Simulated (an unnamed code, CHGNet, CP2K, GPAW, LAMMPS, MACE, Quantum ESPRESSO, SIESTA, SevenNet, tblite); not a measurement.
# Running glassy 54P2O5-23K2O-23MgO (mol %) (64 atoms) with CP2K, part 2 of 2

How do the settings of CP2K change the result for glassy 54P2O5-23K2O-23MgO (mol %) (64 atoms)? A plane-wave run serves as the yardstick.

Program: CP2K 2026.2; the method stands at each step. Banners, paths, timers and routine set-up lines are dropped from the logs unmarked, and long logs keep their key lines alone; longer cuts are marked.

So far. Step 2 (PBE, DZVP-MOLOPT-SR, 1200/50 Ry, OT DIIS): Forces lie 12 % from the reference's. Step 3 (PBE, DZVP-MOLOPT-SR, 1200/50 Ry, TRS4 filter 1e-05, SCF …): Against the first run (12 %), the force difference from the reference is 14 % (10 SCF steps against 38).

## 4. PBE, DZVP-MOLOPT-SR, 1200/50 Ry, TRS4 filter 1e-04, SCF 1e-05

Method: Kohn-Sham DFT, PBE, GTH-PBE pseudopotentials, Gaussian and plane waves, DZVP-MOLOPT-SR-GTH, linear-scaling purification of the density matrix.

Contents of input.inp:

```
&GLOBAL
  PROJECT cell
  RUN_TYPE ENERGY_FORCE
  PRINT_LEVEL LOW
&END GLOBAL
&FORCE_EVAL
  METHOD QS
  STRESS_TENSOR ANALYTICAL
  &DFT
    BASIS_SET_FILE_NAME BASIS_MOLOPT
    POTENTIAL_FILE_NAME GTH_POTENTIALS
    &MGRID
      CUTOFF 1200
      REL_CUTOFF 50
      NGRIDS 5
    &END MGRID
    &QS
      EPS_DEFAULT 1.0E-10
      LS_SCF T
    &END QS
    &LS_SCF
      PURIFICATION_METHOD TRS4
      EPS_FILTER 1.0E-04
      EPS_SCF 1.0E-05
      MAX_SCF 60
      S_PRECONDITIONER ATOMIC
      MIXING_FRACTION 0.45
      REPORT_ALL_SPARSITIES F
    &END LS_SCF
    &XC
      &XC_FUNCTIONAL PBE
      &END XC_FUNCTIONAL
    &END XC
    &PRINT
      &MULLIKEN ON
      &END MULLIKEN
    &END PRINT
  &END DFT
  &SUBSYS
    &CELL
      A 9.76442 0.00000 0.00000
      B 0.00000 9.76442 0.00000
      C 0.00000 0.00000 9.76442
    &END CELL
    &TOPOLOGY
      COORD_FILE_NAME structure.xyz
      COORD_FILE_FORMAT XYZ
    &END TOPOLOGY
    &KIND P
      BASIS_SET DZVP-MOLOPT-SR-GTH-q5
      POTENTIAL GTH-PBE-q5
    &END KIND
    &KIND K
      BASIS_SET DZVP-MOLOPT-SR-GTH-q9
      POTENTIAL GTH-PBE-q9
    &END KIND
    &KIND Mg
      BASIS_SET DZVP-MOLOPT-SR-GTH-q10
      POTENTIAL GTH-PBE-q10
    &END KIND
    &KIND O
      BASIS_SET DZVP-MOLOPT-SR-GTH-q6
      POTENTIAL GTH-PBE-q6
    &END KIND
  &END SUBSYS
  &PRINT
    &FORCES ON
    &END FORCES
    &STRESS_TENSOR ON
    &END STRESS_TENSOR
  &END PRINT
&END FORCE_EVAL
```

Contents of structure.xyz:

```xyz
64

P 5.72429 1.16294 0.40962
P 6.67369 4.05223 0.70187
P 9.02047 4.17986 8.42347
P 9.27991 7.68235 1.95933
P 7.66829 2.35625 6.33789
P 2.93714 0.01455 0.90829
P 5.23060 5.64383 4.89715
P 6.63531 9.54013 7.56469
P 2.76978 1.87418 6.77377
P 2.00005 8.62872 6.58180
P 4.30865 2.75269 4.20485
P 4.68458 6.45467 0.56858
P 3.65189 6.19513 7.43287
P 0.06298 0.83994 0.91854
K 9.32766 4.86288 4.99118
K 5.78132 8.86629 3.44860
K 0.90838 4.33775 2.10931
K 2.80532 3.59760 0.36128
K 8.49690 7.54653 5.54844
K 0.98669 1.12164 4.16814
[... 40 atom lines left out ...]
O 1.63417 0.88827 0.77969
O 0.71202 7.03458 2.63376
O 9.13696 5.51895 7.74641
O 7.27508 3.83459 2.04252
```

The run is started by

```console
$ OMP_NUM_THREADS=2 cp2k.psmp -i input.inp > output.txt
```

Numbers of over 12 decimals in the logs are rounded to 6 here.

Log:

```text
CP2K| version string:                                       CP2K version 2026.2
 CP2K| Input file name                                                 input.inp
 GLOBAL| Basis set file name                                        BASIS_MOLOPT
 GLOBAL| Potential file name                                      GTH_POTENTIALS
 GLOBAL| Run type                                                   ENERGY_FORCE
 GLOBAL| Total number of message passing processes                             1
 GLOBAL| Number of threads for this process                                    2
 TOTAL NUMBERS AND MAXIMUM NUMBERS
  Total number of            - Atomic kinds:                                   4
                             - Atoms:                                         64
[... lines left out ...]
 Re-scaling the density matrix to get the right number of electrons
[... lines left out ...]
 SCF run converged in     6 steps.
 !-----------------------------------------------------------------------------!
                     Mulliken Population Analysis
 #  Atom  Element  Kind  Atomic population                           Net charge
       1     P        1          4.204949                              0.795051
       2     P        1          4.228243                              0.771757
       3     P        1          4.236681                              0.763319
[...]
63     O        4          6.625430                             -0.625430
      64     O        4          6.496033                             -0.496033
 # Total charge                            400.065570                 -0.065570
 !-----------------------------------------------------------------------------!
 ENERGY| Total FORCE_EVAL ( QS ) energy [hartree]          -1110.734200
 FORCES| Atomic forces [hartree/bohr]
 FORCES|   Atom     x               y               z               |f|
 FORCES|      1  6.43582140E-02 -2.88041430E-02  4.40205679E-02   8.31232143E-02
 FORCES|      2  3.58566739E-02 -6.65112077E-03  3.89213127E-02   5.33367327E-02
 FORCES|      3  5.49139499E-02  8.90072631E-04  2.99017256E-02   6.25335695E-02
[...]
FORCES|     63 -8.27923325E-03  1.95766386E-02 -2.02263339E-02   2.93410134E-02
 FORCES|     64  7.38220570E-03  6.38030855E-03  8.83494269E-03   1.31628838E-02
 FORCES| Sum     2.02900451E-03  1.99198673E-02  4.78301112E-03
 FORCES| Total atomic force                                       2.05862860E-02
 STRESS| Analytical stress tensor [bar]
 STRESS|                        x                   y                   z
 STRESS|      x        5.31229667071E+04   1.97565111423E+03  -9.52057384218E+03
 STRESS|      y        1.97565111423E+03   6.92788384264E+04  -2.51386772953E+03
 STRESS|      z       -9.52057384218E+03  -2.51386772953E+03   5.09874528719E+04
 STRESS| 1/3 Trace                                             5.77964193351E+04
```

Against the reference:

| Property | Result |
| --- | --- |
| r.m.s. force component | 1.551 eV/Å |
| r.m.s. difference of force components | 366.9 meV/Å |
| longest difference of force vectors | 1765 meV/Å |
| force difference over r.m.s. force | 28.83 % |
| slope of forces against the reference's | 1.201 |
| correlation of force components | 0.9855 |
| pressure | 5.78 GPa |
| pressure difference | 2.101 GPa |
| energy less the same-level run's | 9.085 meV/atom |
| r.m.s. force difference from the same-level run | 261.4 meV/Å |

This is a coarse setting, run to see what it loses.

Against the first run (12 %), the force difference from the reference is 29 % (6 SCF steps against 38).

The forces add up to 1.1 eV/Å instead of zero, usually a sign of too coarse a grid.

## 5. PBE, DZVP-MOLOPT-SR, 1200/50 Ry, TRS4 filter 1e-06, SCF 1e-06

Method: Kohn-Sham DFT, PBE, GTH-PBE pseudopotentials, Gaussian and plane waves, DZVP-MOLOPT-SR-GTH, linear-scaling purification of the density matrix.

input.inp, as its differences from that of step 4:

```diff
@@ -22,4 +22,4 @@
       PURIFICATION_METHOD TRS4
-      EPS_FILTER 1.0E-04
-      EPS_SCF 1.0E-05
+      EPS_FILTER 1.0E-06
+      EPS_SCF 1.0E-06
       MAX_SCF 60
@@ -44,6 +44,29 @@
     &END CELL
-    &TOPOLOGY
-      COORD_FILE_NAME structure.xyz
-      COORD_FILE_FORMAT XYZ
-    &END TOPOLOGY
+    &COORD
+      P 5.72429 1.16294 0.40962
+      P 6.67369 4.05223 0.70187
+      P 9.02047 4.17986 8.42347
+      P 9.27991 7.68235 1.95933
+      P 7.66829 2.35625 6.33789
+      P 2.93714 0.01455 0.90829
+      P 5.23060 5.64383 4.89715
+      P 6.63531 9.54013 7.56469
+      P 2.76978 1.87418 6.77377
+      P 2.00005 8.62872 6.58180
+      P 4.30865 2.75269 4.20485
+      P 4.68458 6.45467 0.56858
+      P 3.65189 6.19513 7.43287
+      P 0.06298 0.83994 0.91854
+      K 9.32766 4.86288 4.99118
+      K 5.78132 8.86629 3.44860
+      K 0.90838 4.33775 2.10931
+      K 2.80532 3.59760 0.36128
+      K 8.49690 7.54653 5.54844
+      K 0.98669 1.12164 4.16814
+[... 40 atom lines left out ...]
+      O 1.63417 0.88827 0.77969
+      O 0.71202 7.03458 2.63376
+      O 9.13696 5.51895 7.74641
+      O 7.27508 3.83459 2.04252
+    &END COORD
     &KIND P
```

Log:

```text
CP2K| version string:                                       CP2K version 2026.2
 CP2K| Input file name                                                 input.inp
 GLOBAL| Basis set file name                                        BASIS_MOLOPT
 GLOBAL| Potential file name                                      GTH_POTENTIALS
 GLOBAL| Run type                                                   ENERGY_FORCE
 GLOBAL| Total number of message passing processes                             1
 GLOBAL| Number of threads for this process                                    2
[... lines left out ...]
 Re-scaling the density matrix to get the right number of electrons
[... lines left out ...]
 SCF run converged in    10 steps.
[... lines left out ...]
      64     O        4          6.518922                             -0.518922
 # Total charge                            400.000737                 -0.000737
 !-----------------------------------------------------------------------------!
 ENERGY| Total FORCE_EVAL ( QS ) energy [hartree]          -1110.755321
 FORCES| Atomic forces [hartree/bohr]
 FORCES|   Atom     x               y               z               |f|
 FORCES|      1  5.35507276E-02 -2.44798164E-02  3.07555639E-02   6.64292597E-02
 FORCES|      2  2.78052802E-02 -4.52686602E-03  2.37424405E-02   3.68419543E-02
 FORCES|      3  4.06756218E-02 -2.78202676E-03  2.28439004E-02   4.67342452E-02
[...]
FORCES|     63 -7.26447561E-03  2.03539229E-02 -1.92103221E-02   2.89152427E-02
 FORCES|     64  9.69648982E-03  4.05996157E-03  1.38766749E-02   1.74088284E-02
 FORCES| Sum     2.02948537E-03  1.98738154E-02  4.78413544E-03
 FORCES| Total atomic force                                       2.05420374E-02
 STRESS| Analytical stress tensor [bar]
 STRESS|                        x                   y                   z
 STRESS|      x        4.57248829840E+04   1.28647972701E+03  -6.66467355472E+03
 STRESS|      y        1.28647972701E+03   5.71120468517E+04  -3.11617213786E+03
 STRESS|      z       -6.66467355472E+03  -3.11617213786E+03   4.34705044409E+04
 STRESS| 1/3 Trace                                             4.87691447589E+04
```

Numbers from this run, and their distance from the reference:

```yaml
r_m_s_force_component: 1.413 eV/Å
r_m_s_difference_of_force_components: 178.7 meV/Å
longest_difference_of_force_vectors: 741.9 meV/Å
force_difference_over_r_m_s_force: 14.04 %
slope_of_forces_against_the_reference_s: 1.107
correlation_of_force_components: 0.9966
pressure: 4.877 GPa
pressure_difference: 1.198 GPa
energy_less_the_same_level_run_s: 0.105 meV/atom
r_m_s_force_difference_from_the_same_level_run: 40.8 meV/Å
```

Against the first run (12 %), the force difference from the reference is 14 % (10 SCF steps against 38).

The forces add up to 1.1 eV/Å instead of zero, usually a sign of too coarse a grid.

## 6. PBE, DZVP-MOLOPT-SR, 420/50 Ry, OT DIIS

Method: Kohn-Sham DFT, PBE, GTH-PBE pseudopotentials, Gaussian and plane waves, DZVP-MOLOPT-SR-GTH, orbital transformation.

input.inp, as its differences from that of step 5:

```diff
@@ -12,19 +12,26 @@
     &MGRID
-      CUTOFF 1200
+      CUTOFF 420
       REL_CUTOFF 50
-      NGRIDS 5
     &END MGRID
     &QS
-      EPS_DEFAULT 1.0E-10
-      LS_SCF T
+      EPS_DEFAULT 1.0E-12
     &END QS
-    &LS_SCF
-      PURIFICATION_METHOD TRS4
-      EPS_FILTER 1.0E-06
+    &SCF
+      SCF_GUESS ATOMIC
       EPS_SCF 1.0E-06
-      MAX_SCF 60
-      S_PRECONDITIONER ATOMIC
-      MIXING_FRACTION 0.45
-      REPORT_ALL_SPARSITIES F
-    &END LS_SCF
+      MAX_SCF 30
+      &OT
+        MINIMIZER DIIS
+        PRECONDITIONER FULL_ALL
+        ENERGY_GAP 0.001
+      &END OT
+      &OUTER_SCF
+        EPS_SCF 1.0E-06
+        MAX_SCF 8
+      &END OUTER_SCF
+      &PRINT
+        &RESTART OFF
+        &END RESTART
+      &END PRINT
+    &END SCF
     &XC
@@ -36,2 +43,10 @@
       &END MULLIKEN
+      &HIRSHFELD ON
+        SHAPE_FUNCTION DENSITY
+      &END HIRSHFELD
+      &MO_CUBES
+        NHOMO 1
+        NLUMO 4
+        WRITE_CUBE F
+      &END MO_CUBES
     &END PRINT
@@ -45,2 +60,3 @@
     &COORD
+      SCALED
 [... 64 atom lines left out: the same atoms as in the first run ...]
```

Log:

```text
CP2K| version string:                                       CP2K version 2026.2
 CP2K| Input file name                                                 input.inp
 GLOBAL| Basis set file name                                        BASIS_MOLOPT
 GLOBAL| Potential file name                                      GTH_POTENTIALS
[... lines left out ...]
  Total energy:                                             -1110.750318
[... lines left out ...]
  Step     Update method    Convergence         Total energy    Change
[... lines left out ...]
  *** SCF run converged in     8 steps ***
[... lines left out ...]
  Total energy:                                             -1110.777084
[... lines left out ...]
  outer SCF loop converged in   2 iterations or   38 steps
[... lines left out ...]
 Fermi Energy [eV] :    2.720930
[... lines left out ...]
 OT| Eigensolver reached convergence in 243 iterations
[... lines left out ...]
 ENERGY| Total FORCE_EVAL ( QS ) energy [hartree]          -1110.777084
[... lines left out ...]
 FORCES|      1  5.17321622E-02 -2.34753365E-02  2.82984383E-02   6.34673903E-02
 FORCES|      2  2.63238079E-02 -4.01210299E-03  2.11130232E-02   3.39823422E-02
 FORCES|      3  3.79610434E-02 -2.80052479E-03  2.15462917E-02   4.37393009E-02
[...]
FORCES|     63 -6.56298711E-03  2.29296764E-02 -2.23315063E-02   3.26732158E-02
 FORCES|     64  7.74204547E-03  1.50548471E-03  1.27931169E-02   1.50289584E-02
 FORCES| Sum    -2.83270786E-02 -9.06780252E-02  4.63695401E-02
 FORCES| Total atomic force                                       1.05712165E-01
 STRESS| Analytical stress tensor [bar]
 STRESS|                        x                   y                   z
 STRESS|      x        4.40319827529E+04   1.36785070936E+03  -6.18641379639E+03
 STRESS|      y        1.36785070936E+03   5.80646522726E+04  -3.18479581770E+03
 STRESS|      z       -6.18641379639E+03  -3.18479581770E+03   4.32652359820E+04
 STRESS| 1/3 Trace                                             4.84539570025E+04
```

Compared with the plane-wave run:

```yaml
r_m_s_force_component: 1.456 eV/Å
r_m_s_difference_of_force_components: 433.7 meV/Å
longest_difference_of_force_vectors: 4000 meV/Å
force_difference_over_r_m_s_force: 34.08 %
slope_of_forces_against_the_reference_s: 1.097
correlation_of_force_components: 0.9584
spacing_of_highest_filled_and_lowest_empty_level: 3.298 eV
gap_difference: -0.2385 eV
pressure: 4.845 GPa
pressure_difference: 1.167 GPa
energy_less_the_same_level_run_s: -9.148 meV/atom
r_m_s_force_difference_from_the_same_level_run: 404.4 meV/Å
```

This is a coarse setting, run to see what it loses.

Against the first run (12 %), the force difference from the reference is 34 %: the grid matters here.

The difference per atom is largest on Mg (3.1 eV/Å on average, against 0.38 on P). The forces add up to 5.4 eV/Å instead of zero, usually a sign of too coarse a grid.

## 7. Side by side

Differences are against the plane-wave reference, forces as r.m.s. over components; share is that over the reference's r.m.s. force, slope the least-squares factor from reference forces to these. Total energies of different programs have different zeros and aren't compared.

```csv
run,"Δ force, r.m.s. (meV/Å)",share (%),slope,Δ pressure (GPa),Δ gap (eV),cores
reference,-,-,-,-,-,4
"CP2K PBE, DZVP-MOLOPT-SR, 1200/50 Ry, OT DIIS",159,12.5,1.093,1.08,-0.231,2
"CP2K PBE, DZVP-MOLOPT-SR, 1200/50 Ry, TRS4 filter 1e-05, SCF 1e-06",179,14.0,1.107,1.20,-,2
"CP2K PBE, DZVP-MOLOPT-SR, 1200/50 Ry, TRS4 filter 1e-04, SCF 1e-05 (coarse)",367,28.8,1.201,2.10,-,2
"CP2K PBE, DZVP-MOLOPT-SR, 1200/50 Ry, TRS4 filter 1e-06, SCF 1e-06",179,14.0,1.107,1.20,-,2
"CP2K PBE, DZVP-MOLOPT-SR, 420/50 Ry, OT DIIS (coarse)",434,34.1,1.097,1.17,-0.238,2
```

Rows marked coarse were listed beforehand as settings not expected to be converged; some can still land near the reference.

Symmetry, cutoffs, thresholds, outputs and thread counts weren't matched or tuned between programs.

Mean charges by element (e), by run and scheme:

```csv
run,scheme,P,K,Mg,O
reference,Löwdin,+2.22,+0.84,+1.64,-0.85
"CP2K PBE, DZVP-MOLOPT-SR, 1200/50 Ry, OT DIIS",Mulliken,+0.72,+0.65,+1.34,-0.44
"CP2K PBE, DZVP-MOLOPT-SR, 1200/50 Ry, OT DIIS",Hirshfeld,+0.51,+0.35,+0.60,-0.27
"CP2K PBE, DZVP-MOLOPT-SR, 1200/50 Ry, TRS4 filter 1e-05, SCF 1e-06",Mulliken,+0.71,+0.65,+1.34,-0.44
"CP2K PBE, DZVP-MOLOPT-SR, 1200/50 Ry, TRS4 filter 1e-06, SCF 1e-06",Mulliken,+0.71,+0.65,+1.34,-0.44
```

The reference's Löwdin charges lack the electrons that the projection spills, 0.094 e an atom on average.

Within one program, basis, potentials and functional, energies share a zero. Each run against its twin at the usual cutoff or grid and solver:

```csv
run,twin,Δ energy (meV/atom),"Δ force, r.m.s. (meV/Å)"
"CP2K PBE, DZVP-MOLOPT-SR, 1200/50 Ry, TRS4 filter 1e-05, SCF 1e-06","DZVP-MOLOPT-SR, 1200/50 Ry, OT DIIS",0.0713,40.8
"CP2K PBE, DZVP-MOLOPT-SR, 1200/50 Ry, TRS4 filter 1e-04, SCF 1e-05","DZVP-MOLOPT-SR, 1200/50 Ry, OT DIIS",9.09,261
"CP2K PBE, DZVP-MOLOPT-SR, 1200/50 Ry, TRS4 filter 1e-06, SCF 1e-06","DZVP-MOLOPT-SR, 1200/50 Ry, OT DIIS",0.105,40.8
"CP2K PBE, DZVP-MOLOPT-SR, 420/50 Ry, OT DIIS","DZVP-MOLOPT-SR, 1200/50 Ry, OT DIIS",-9.15,404
```

Further runs of this program without a result: CP2K GFN1-xTB, OT DIIS (not converged).

## 8. Summary of results

* nearest in forces: CP2K PBE, DZVP-MOLOPT-SR, 1200/50 Ry, OT DIIS, 12 %

In words: The PBE runs in local orbitals, coarse settings apart, differ by 12 % (CP2K PBE, DZVP-MOLOPT-SR, 1200/50 Ry, OT DIIS) to 14 % (CP2K PBE, DZVP-MOLOPT-SR, 1200/50 Ry, TRS4 filter 1e-06, SCF 1e-06); basis, grid and potentials can all enter. Runs with settings chosen to be coarse differ by 29 % (CP2K PBE, DZVP-MOLOPT-SR, 1200/50 Ry, TRS4 filter 1e-04, SCF 1e-05) to 34 % (CP2K PBE, DZVP-MOLOPT-SR, 420/50 Ry, OT DIIS), their programs' other errors included. CP2K PBE, DZVP-MOLOPT-SR, 1200/50 Ry, TRS4 filter 1e-04, SCF 1e-05 stiffens the forces by a factor of 1.20 while following their directions (correlation 0.986); the slopes of the 5 CP2K runs lie between 1.09 and 1.20. At the same functional, gaps differ from the reference's 3.54 eV by between -0.24 and -0.23 eV. In pressure, CP2K PBE, DZVP-MOLOPT-SR, 1200/50 Ry, TRS4 filter 1e-04, SCF 1e-05 misses by +2.1 GPa, at the same functional. Charges hang on scheme and program or settings: among these rows the mean for P runs from +0.51 to +2.22 e. With TRS4, tightening the sparsity filter from 1e-04 to 1e-06, and the SCF threshold with it, takes the force difference from the cubic solver from 261 to 41 meV/Å. The quench rate of 6 K/ps is many orders above laboratory rates, so the cell is likely richer in defects and strain than a real sample. The network of bonds at the start is that of the classical potential that made the cell, and needn't be the one that DFT or experiment would give. The reference's pressure of 3.7 GPa belongs to a cell and atoms that aren't relaxed at this level. The electronic-structure runs sample only Γ, in a cell whose shortest periodic width is 10 Å.

[Also dropped from logs without a mark: logging warnings of Python, and SIESTA's first energy breakdown and zero terms.]

[Logs are printed without paths, hosts, clocks, repeated set-up lines and the standing remarks that a program may print on its own settings, such as how far it seeks lower states.]

[Hosts, paths, dates, database ids (printed as entryN), source tags and the programs' standing remarks are cut or masked in the printed files.]

[This study's Quantum ESPRESSO runs used version 7.5.]
